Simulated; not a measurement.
# AlFe (Pm-3m): a volume series of phonon spectra, part 2 of 4

Aim: how the vibrations of AlFe shift with volume, and the expansion that follows.

DFT PBEsol, scalar-relativistic, plane waves, PAW.

So far. Step 2 (A first coarse run): The start is under -11 GPa at this level and looks like a metal on this mesh.

### 5. Relaxing to small residual forces and stress

The relaxation is repeated with tighter thresholds on force and stress, since phonons are sensitive to what is left; a change of mesh or smearing in the input moves the cell too.

Contents of input.yaml:

```yaml
crystal:
  lattice:
    - [2.8450080821, 0.0, 0.0]
    - [0.0, 2.8450080821, 0.0]
    - [0.0, 0.0, 2.8450080821]
  atoms:
    - { symbol: Al, position: [0.0, 0.0, 0.0] }
    - { symbol: Fe, position: [0.5, 0.5, 0.5], spin: 0.75 }
kpoints:
  mp_grid: { grid: [16, 16, 16] }
hamiltonian:
  xc: pbesol
scf:
  occupations: { method: gaussian, width: 0.15 }
output:
  forces: true
  stress: true
  eigenvalues: true
  populations: true
magnetization:
  spin_polarized: true
relax:
  adjacent_minimum: "off"
  f_tol: 0.001
  max_steps: 60
  cell: { stress_tol: 0.01 }
```

The run is started by

```bash
$ dft run input.yaml --threads 4 --pin off --max-ram 8192MiB --backend cpu --events-out ev --progress --plain --runs-dir out
```

Numbers of over 12 decimals in the logs are rounded to 6 here.

Log:

```text
[...]
Crystal: 2 atoms, lattice volume = 23.028 Å³
Basis set: ecut = 420 eV, 461 PW (Γ), exchange–correlation on 40×40×40 points (8 copies of the dense FFT grid, shifted against one another)
Bands: 14, of which v1, the nominal top of the filled ones, is band 10 counted from 1 (9 counted from 0)
Symmetry: 48 space group operations
[...]
cell:  # Å, volume = 23.0411 Å³
    - [2.845559, 0, 0]
    - [0, 2.845559, 0.0]
    - [0, 0.0, 2.845559]
  atoms:
    - { symbol: Al, position: [0, 0, 0] }
    - { symbol: Fe, position: [0.5, 0.5, 0.5] }
--- Löwdin populations: 2 sites ---
  site symbol       q [e]    m [muB]
     0     Al      3.1255    -0.0554
     1     Fe     15.7158     0.7359
  spilling = 0.008353 (of n_electrons = 19.000000)
[key lines of the parts left out:]
SCF converged after 7 iterations
Magnetization: 0.6822 μB (9.8411 up, 9.1589 down)
Free energy (F): -4974.105014 eV
Fermi energy:    14.448384 eV
P = ⅓ Tr σ = 0.0003 GPa (0.003 kbar)
```

The job ended after 6.7 s (4 threads of Intel Xeon 6975P-C (Granite Rapids), shared host; peak memory 0.48 GiB; 23 s of CPU time).

Little changed from the start: no atom moved by 0.005 Å and no cell edge by 0.1 %.

Numbers from this step:

```yaml
magnetization: 0.6822 μB
absolute_magnetization: 0.7676 μB
site_moments: -0.02323, 0.7047 μB
pressure: 2.75e-4 GPa
volume_per_atom: 11.52 Å³
```

The residual pressure is 2.8e-4 GPa, small enough for phonons.

### 6. Phonons, V/V0 1

The same q-mesh and k-mesh are kept at every volume, so that much of their error can cancel in the differences.

input.yaml, the sections that differ from step 5:

```yaml
crystal:
  lattice:
    - [2.8455585126, 0.0, 0.0]
    - [0.0, 2.8455585126, 0.0]
    - [0.0, 0.0, 2.8455585126]
  atoms:
    - { symbol: Al, position: [0.0, 0.0, 0.0] }
    - { symbol: Fe, position: [0.5, 0.5, 0.5], spin: 0.78 }
output:
  eigenvalues: true
  populations: true
phonons:
  method: dfpt
  qmesh: [4, 4, 4]
  temperatures: { t_max: 1000, t_step: 50 }
  qpath:
    path:
      - [[0.0, 0.0, 0.0], [0.0, 0.5, 0.0], [0.5, 0.5, 0.0], [0.0, 0.0, 0.0], [0.5, 0.5, 0.5], [0.0, 0.5, 0.0]]
      - [[0.5, 0.5, 0.5], [0.5, 0.5, 0.0]]
    npoints: 10
# kpoints, hamiltonian, scf, magnetization: as in step 5
# relax: removed
```

Log:

```text
[...]
Crystal: 2 atoms, lattice volume = 23.041 Å³
Basis set: ecut = 420 eV, 461 PW (Γ), exchange–correlation on 40×40×40 points (8 copies of the dense FFT grid, shifted against one another)
Bands: 14, of which v1, the nominal top of the filled ones, is band 10 counted from 1 (9 counted from 0)
Symmetry: 48 space group operations
[...]
k-points: 165 of 4096
[...]
Starting moments: Σ|m| = 0.78 μB on 1 of 2 sites
[...]
SCF 1 converged in 11 iterations: F = -4974.105014 eV  dr2 = 4.36e-10
[...]
a single point of the input's cell can leave the moments in the input for a lower state (scf.lower_state_search): this run first made a single point of its cell. This run's own SCFs start from the density of the state that the single point found, with the moments in the input. The single point stayed on the moments in the input.
[...]
Stability of the state it starts from, as read at its close in the collinear treatment: not read negative (Ritz values of 1 − χ₀K, real part plus size of imaginary part, from 0.57 to 0.73, by its mixing steps under the symmetry group of the SCF that read it); its run was given moments
[...]
SCF iter   5: F=-4974.105014 eV  HF=-4974.105014 eV  |F-HF|=1.82e-12  |Δ(HF+E_count)|=  3.64e-12  Δρ=6.77e-8 (↑5.03e-8 ↓6.77e-8)  dr2=2.84e-12  dr2_m=1.98e-14  M=0.682 μB ∫|m|=0.768 μB  ethr=1.00e-12  ⟨swp⟩=3.1  Hψ=15618  notcnv=0
SCF 2 converged in 5 iterations: F = -4974.105014 eV  dr2 = 2.84e-12
[...]
SCF iter   1: F=—  HF=-4974.105014 eV  |F-HF|=—  |Δ(HF+E_count)|=         —  Δρ=6.53e-8 (↑6.53e-8 ↓5.68e-8)  dr2=1.83e-12  dr2_m=3.50e-14  M=0.682 μB ∫|m|=0.768 μB  β_m=0.30  ethr=1.07e-8  ⟨swp⟩=3.0  Hψ=34795  notcnv=0
eigensolver tolerance schedule: the retry pair's looser diagonalisation over-reported the residual by 1109691.26 of it (diagonalisation noise at an unbounded share of the residual, at the tolerance the schedule requests for it); recorded, not acted on — ethr = c·dr2/N_el stays at c = 1.0e-1
[...]
SCF iter   2: F=—  HF=-4974.105014 eV  |F-HF|=—  |Δ(HF+E_count)|=   1.92e-9  Δρ=1.45e-7 (↑1.22e-7 ↓1.45e-7)  dr2=1.50e-11  dr2_m=3.27e-14  M=0.682 μB ∫|m|=0.768 μB  β_m=0.30  ethr=1.00e-12  ⟨swp⟩=5.9  Hψ=19176  notcnv=0
SCF iter   3: F=-4974.105014 eV  HF=-4974.105014 eV  |F-HF|=2.73e-12  |Δ(HF+E_count)|=  2.64e-11  Δρ=6.22e-8 (↑4.63e-8 ↓6.22e-8)  dr2=2.76e-12  dr2_m=1.60e-14  M=0.682 μB ∫|m|=0.768 μB  ethr=1.00e-12  ⟨swp⟩=1.0  Hψ=10593  notcnv=0
SCF 3 converged in 3 iterations: F = -4974.105014 eV  dr2 = 2.76e-12
phonons: the bands overlap, so this run is a metal and interpolates without the dipole-dipole term. If the crystal is really an insulator or semiconductor, its LO-TO splitting is missing
NSCF: frozen V_eff on 165 k-points
[...]
DFPT response loops at q = (0, 0, 0) (fractional): preconditioner auto → Kerker (q_TF=auto, 2.642 Å⁻¹) (partly filled bands, converged f_vac=0.000); β = 1.00, the filter's whole step (`scf.mixing.beta` (0.30) is not read by the response loops under this deck's `scf.mixing.preconditioner`; to damp them name `kerker` or `kerker_dos`, under which they read `scf.mixing.beta`, and type it under 1.00, their step now; both keys bind the ground state too); Broyden in place of MSR1
[...]
SCF converged after 5 iterations
Magnetization: 0.6822 μB (9.8411 up, 9.1589 down)
Absolute magnetization: 0.7676 μB (∫|ρ↑−ρ↓|, with the PAW one-centre terms)
[...]
Per-site moments (μB) at R_I (Å): [(-0.023228, 1.016534), (0.704664, 1.016534)]
Free energy (F): -4974.105014 eV
[...]
Internal energy: -4974.081584 eV  (E = F + TS)
E sigma→0 (E₀):  -4974.093299 eV
Entropy (-TS):   -0.023430 eV (-11.715 meV/atom)
Fermi energy:    14.448384 eV
[...]
--- Band table (eV; the first three rows and the last of 330) ---
  k-point 0 ↑: bands = [... 6 lower, 11.7879, 14.1205, 14.1205, 14.1205, 20.9316, 20.9316, 20.9316, 23.8975]
  k-point 1 ↑: bands = [... 6 lower, 11.8106, 14.0737, 14.0737, 14.1254, 20.2475, 21.0407, 21.0407, 23.8744]
  k-point 2 ↑: bands = [... 6 lower, 11.8762, 13.9458, 13.9458, 14.1394, 18.9861, 21.3564, 21.3564, 23.8064]
  k-point 164 ↓: bands = [... 6 lower, 11.1051, 15.5276, 15.5276, 17.4713, 17.4713, 17.4713, 18.9323, 21.0262]
--- Phonons (Γ-DFPT): 2 representative perturbations + reference (Σ response iterations 6) ---
  ASR residual: 7.188e-5 → 0.000e0 eV/Å²; symmetrization residual: 9.076e-7 eV/Å²
  ASR residual per site (eV/Å²): 6.64e-5 7.19e-5
  Γ frequencies (cm⁻¹): 0.00 0.00 0.00 358.48 358.48 358.48
--- Phonons (arbitrary-q DFPT): 10 irreducible q on the 4×4×4 mesh ---
  q = [0.0000, 0.0000, 0.0000] (star 1, of the zone-centre solve; hermiticity 2.11e-7, symmetrization 4.91e-13): 0.00 0.00 0.00 358.48 358.48 358.48
  q = [0.0000, 0.0000, 0.2500] (star 6, 4 solved perturbations in 4032 linear systems a pass and spin channel, the states on 1296 of 4096 k-point pairs; hermiticity 5.16e-7, symmetrization 3.60e-13): 141.86 141.86 167.33 331.08 335.40 335.40
[...]
q = [0.0000, 0.2500, -0.5000] (star 12, 6 solved perturbations on 1296 of 4096 k-point pairs; hermiticity 7.30e-8, symmetrization 3.32e-14): 127.19 160.20 249.18 294.46 357.90 365.37
[...]
sum rule: each row above includes the acoustic sum rule's correction from the zone centre's row sums; it moved no ω² by more than (0.82 cm⁻¹)²
  mesh force constants: q→R imaginary residual 3.29e-18; ASR residual 7.188e-5 → 0.000e0 eV/Å²; symmetrization residual 1.243e-14 eV/Å²
  interpolated dispersion: 62 rows × 6 modes
  density of states and harmonic sums: on the 24×24×24 q-mesh, interpolated from the force constants of a 4×4×4 supercell (no non-analytic term)
  largest difference from the sums on the solved wave vectors: F 1.03e-2 eV, S 1.43e-5 and C_V 4.02e-6 eV/K
  zero-point energy: 0.096215 eV/cell   skipped modes (ω ≤ 0): 3   left out of the sums: 3.62e-5 of the cell's modes: C_V's classical limit lies that fraction below 3 k_B per atom; for a crystal, a wire or a layer, F and S can be off by more, and a phonons.interpolated_qmesh denser along its periods is the remedy for the sampling
--- Löwdin populations: 2 sites ---
  site symbol       q [e]    m [muB]
     0     Al      3.1255    -0.0554
     1     Fe     15.7158     0.7359
  spilling = 0.008353 (of n_electrons = 19.000000)
```

The job ended after 6.3 min (4 threads; peak memory 3.8 GiB; 23 min of CPU time).

Numbers from this step:

- Γ frequencies: 0, 0, 0, 358.5, 358.5, 358.5 cm⁻¹ (negative: imaginary)
- lowest frequency on the path: 0 cm⁻¹
- zero-point energy: 0.09621 eV/cell
- point group: m-3m
- highest frequency: 398.7 cm⁻¹
- Debye temperature from the second moment: 512 K

No LO-TO term. Phonon branches along the path, in cm⁻¹:

```
    point  branch 1  branch 2  branch 3  branch 4  branch 5  branch 6
        Γ         0         0         0       358       358       358
  halfway       142       142       167       331       335       335
        X       226       230       230       291       291       294
  halfway       127       160       249       294       358       365
        M       116       116       272       298       399       399
  halfway        91       189       209       302       323       374
        Γ         0         0         0       358       358       358
  halfway       152       152       168       339       357       357
        R       233       233       233       360       360       360
  halfway       151       161       219       326       364       386
        X       226       230       230       291       291       294
jump to R       233       233       233       360       360       360
  halfway       176       176       237       330       384       384
        M       116       116       272       298       399       399
```

The phonon branches as a text plot (rows in cm⁻¹):

```
    390 |            ******                        **        ****
    374 |           *    * *****         ****    *** *     **
    357 |***       *      *     ******************  ***   *
    341 |  **     **          ***       *         **  **   **
    324 |   **    *        ***      *               *  *     *
    307 |     *  *       ***** *       *             ** *     ***
    291 |      **********     *      **                ***
    274 |             ***                                       *
    257 |           **   *                                    **
    241 |         **      *                   **            **
    224 |      ***         **               **  ************
    208 |     *              **      ***         *      *  *
    191 |    **   *          *             **     *    *    *
    174 |   **    **       **  *        ****       *  *      *
    158 |                 *   *     *   ***         ***
    141 |   *      ***                               *        *
    125 |             * **     **      *                       **
    108 |  *        *******          **
     91 |  *               ***
     75 | *                   ***  **
     58 | *                     **
     42 |*                       * *
     25 |*                       *
      8 |                         *
         Γ      X      M          Γ            R        X|R     M
```

Tetrahedra on 24 24 24, mean over bins of 5 cm⁻¹. Phonon density of states against wavenumber; read off at these points:

wavenumber (cm⁻¹), phonon density of states (1/cm⁻¹/cell) and a bar:
```
        2     0.0000 
       12     0.0000 
       22     0.0001 
       32     0.0002 
       48     0.0006 
       58     0.0009 #
       68     0.0014 #
       78     0.0022 ##
       88     0.0035 ##
       98     0.0057 ####
      108     0.0098 #######
      118     0.0173 ############
      132     0.0191 ##############
      142     0.0226 ################
      152     0.0273 ####################
      158     0.0300 #####################
      162     0.0249 ##################
      172     0.0196 ##############
      182     0.0177 #############
      192     0.0167 ############
      208     0.0199 ##############
      218     0.0300 #####################
      228     0.0211 ###############
      238     0.0095 #######
      248     0.0066 #####
      258     0.0046 ###
      268     0.0023 ##
      282     0.0000 
      292     0.0170 ############
      302     0.0294 #####################
      312     0.0275 ####################
      322     0.0247 ##################
      332     0.0256 ##################
      342     0.0260 ###################
      352     0.0254 ##################
      368     0.0420 ##############################
      378     0.0382 ###########################
      388     0.0286 ####################
      398     0.0039 ###
```

Harmonic. Thermo, by row:

```
T (K)  F_vib (meV/atom)  S (J/mol-atom/K)  C_V (J/mol-atom/K)
    0             48.11                 0                   0
   50                48             0.922               2.785
  100             46.54             5.046               9.907
  150             42.61             10.17               15.31
  200             36.05             15.06               18.57
  250             27.09             19.43               20.51
  300                16             23.29               21.71
  350              3.03              26.7                22.5
  400             -11.6             29.74               23.03
  450            -27.73             32.47               23.41
  500            -45.21             34.95               23.69
  550            -63.92             37.22                23.9
  600            -83.76             39.31               24.06
  650            -104.6             41.24               24.19
  700            -126.5             43.04               24.29
  750            -149.2             44.72               24.37
  800            -172.8             46.29               24.44
  850            -197.2             47.77                24.5
  900            -222.3             49.18               24.55
  950            -248.1             50.51               24.59
 1000            -274.6             51.77               24.62
```

The modes has structure finer than the step of the table below, so its rows give means over 10 cm⁻¹, whole bins alone (the curve runs from -10 to 420 cm⁻¹). Peaks (cm⁻¹: height): Al 157.7: 0.00795, 301.1: 0.0260, 368.7: 0.0311; Fe 157.7: 0.0239, 220.0: 0.0267, 368.7: 0.00986.

Phonopy on the run's constants, 19x19x19 mesh, Gaussian sigma 3.1 cm⁻¹. Table of modes by wavenumber; means over each step; values in 1/cm⁻¹/cell:

```
wavenumber (cm⁻¹)       Al       Fe
                0   1.4e-5   2.5e-5
               10   6.0e-7   1.2e-6
               20   1.0e-5   2.3e-5
               30   9.5e-5   2.0e-4
               40   1.3e-4   2.8e-4
               50   2.3e-4   4.9e-4
               60   3.0e-4   6.5e-4
               70   5.7e-4  0.00123
               80   8.2e-4  0.00183
               90  0.00117  0.00271
              100  0.00209  0.00506
              110  0.00354  0.00924
              120  0.00468   0.0127
              130  0.00484   0.0134
              140  0.00565   0.0161
              150  0.00649   0.0188
              160  0.00681   0.0206
              170  0.00461   0.0151
              180  0.00399   0.0143
              190  0.00322   0.0135
              200  0.00290   0.0147
              210  0.00239   0.0191
              220  0.00158   0.0250
              230   8.1e-4   0.0170
              240   4.6e-4  0.00875
              250   2.5e-4  0.00595
              260   9.9e-5  0.00401
              270   1.1e-5  0.00150
              280   4.9e-4   5.4e-5
              290   0.0113   3.6e-4
              300   0.0248  0.00187
              310   0.0241  0.00340
              320   0.0209  0.00387
              330   0.0204  0.00460
              340   0.0205  0.00538
              350   0.0195  0.00586
              360   0.0236  0.00804
              370   0.0302  0.00959
              380   0.0279  0.00876
              390   0.0161  0.00521
              400  0.00255   8.5e-4
              410   1.5e-5   6.2e-6
```

No LO-TO term. The modes at Γ (shares of kinetic energy by element, %):

```
mode  frequency (cm⁻¹)  symmetry  Al %  Fe %
   1               0.0       T1u    33    67
   2               0.0       T1u    33    67
   3               0.0       T1u    33    67
   4             358.5       T1u    67    33
   5             358.5       T1u    67    33
   6             358.5       T1u    67    33
```

Displacements in mode 4 (358.5 cm⁻¹), the largest set to 1:
```
Al1  0.00  0.02  1.00
Fe2  0.00 -0.01 -0.48
```

No mode is imaginary beyond numerical noise at the solved wavevectors.

### 7. Single point at a scaled cell, V/V0 1.015

Symmetry fixes every atom, so a single point at the scaled cell gives the energy and pressure of this member.

The cell differs from the one that the last finished run ended in (a 2.846 → 2.860 Å, b 2.846 → 2.860 Å, c 2.846 → 2.860 Å).

input.yaml, the sections that differ from step 6:

```yaml
crystal:
  lattice:
    - [2.8597157531, 0.0, 0.0]
    - [0.0, 2.8597157531, 0.0]
    - [0.0, 0.0, 2.8597157531]
  atoms:
    - { symbol: Al, position: [0.0, 0.0, 0.0] }
    - { symbol: Fe, position: [0.5, 0.5, 0.5], spin: 0.78 }
output:
  forces: true
  stress: true
  eigenvalues: true
  populations: true
# kpoints, hamiltonian, scf, magnetization: as in step 6
# phonons: removed
```

Log:

```text
[...]
Crystal: 2 atoms, lattice volume = 23.387 Å³
Basis set: ecut = 420 eV, 461 PW (Γ), exchange–correlation on 40×40×40 points (8 copies of the dense FFT grid, shifted against one another)
Bands: 14, of which v1, the nominal top of the filled ones, is band 10 counted from 1 (9 counted from 0)
Symmetry: 48 space group operations
[...]
k-points: 165 of 4096
[...]
Starting moments: Σ|m| = 0.78 μB on 1 of 2 sites
[...]
SCF iter   1: F=—  HF=-4973.807817 eV  |F-HF|=—  |Δ(HF+E_count)|=         —  Δρ=6.50e-2 (↑5.56e-2 ↓6.50e-2)  dr2=2.06e0  dr2_m=3.27e-2  M=0.802 μB ∫|m|=0.863 μB  β_m=0.30  ethr=3.10e-3  ⟨swp⟩=4.1  Hψ=21174  notcnv=0
[...]
SCF iter  10: F=-4974.102025 eV  HF=-4974.102025 eV  |F-HF|=2.46e-11  |Δ(HF+E_count)|=  5.58e-10  Δρ=3.62e-7 (↑3.62e-7 ↓1.69e-7)  dr2=2.98e-11  dr2_m=6.78e-12  M=0.691 μB ∫|m|=0.781 μB  ethr=2.20e-10  ⟨swp⟩=2.3  Hψ=14463  notcnv=0
SCF 1 converged in 10 iterations: F = -4974.102025 eV  dr2 = 2.98e-11
[...]
the search or the solves at the SCF's close seem to have found levels that the self-consistency loop had missed (the run counts 1). By its estimate they hold under 1e-12 electrons; where the run keeps them, the occupations were computed again with them
SCF converged after 10 iterations
Magnetization: 0.6906 μB (9.8453 up, 9.1547 down)
Absolute magnetization: 0.7807 μB (∫|ρ↑−ρ↓|, with the PAW one-centre terms)
[...]
Per-site moments (μB) at R_I (Å): [(-0.024536, 1.021592), (0.716158, 1.021592)]
Free energy (F): -4974.102025 eV
[...]
Internal energy: -4974.078057 eV  (E = F + TS)
E sigma→0 (E₀):  -4974.090041 eV
Entropy (-TS):   -0.023968 eV (-11.984 meV/atom)
Fermi energy:    14.207263 eV
[...]
--- Stress (GPa, compression-positive) ---
       -2.732613      -0.000000       0.000000
       -0.000000      -2.732613       0.000000
        0.000000       0.000000      -2.732613
  P = ⅓ Tr σ = -2.7326 GPa (-27.326 kbar)
--- Band table (eV; the first three rows and the last of 330) ---
  k-point 0 ↑: bands = [... 6 lower, 11.5881, 13.8625, 13.8625, 13.8625, 20.5936, 20.5936, 20.5936, 23.5702]
  k-point 1 ↑: bands = [... 6 lower, 11.6104, 13.8167, 13.8167, 13.8673, 19.9164, 20.7015, 20.7015, 23.5488]
  k-point 2 ↑: bands = [... 6 lower, 11.6744, 13.6914, 13.6914, 13.8809, 18.6641, 21.0137, 21.0137, 23.4856]
  k-point 164 ↓: bands = [... 6 lower, 10.9144, 15.2630, 15.2630, 17.2009, 17.2009, 17.2009, 18.5364, 20.6764]
--- Löwdin populations: 2 sites ---
  site symbol       q [e]    m [muB]
     0     Al      3.1338    -0.0581
     1     Fe     15.7076     0.7472
  spilling = 0.008350 (of n_electrons = 19.000000)
```

Wall time 2 s (4 threads); peak memory 0.46 GiB.

Numbers from this step:

```yaml
magnetization: 0.6906 μB
absolute_magnetization: 0.7807 μB
site_moments: -0.02454, 0.7162 μB
pressure: -2.733 GPa
volume_per_atom: 11.69 Å³
```

The cell carries a net spin moment of 0.69 μB and an absolute one of 0.78 μB.

(Continued in part 3 of 4.)

[Logs are printed without paths, hosts, clocks, repeated set-up lines and the standing remarks that a program may print on its own settings, such as how far it seeks lower states.]

[Hosts, paths, dates, database ids (printed as entryN), source tags and the programs' standing remarks are cut or masked in the printed files.]

[A step with changed settings may run another functional than the one named; its input shows which.]

[Of the runs on displaced cells, only some may be shown.]
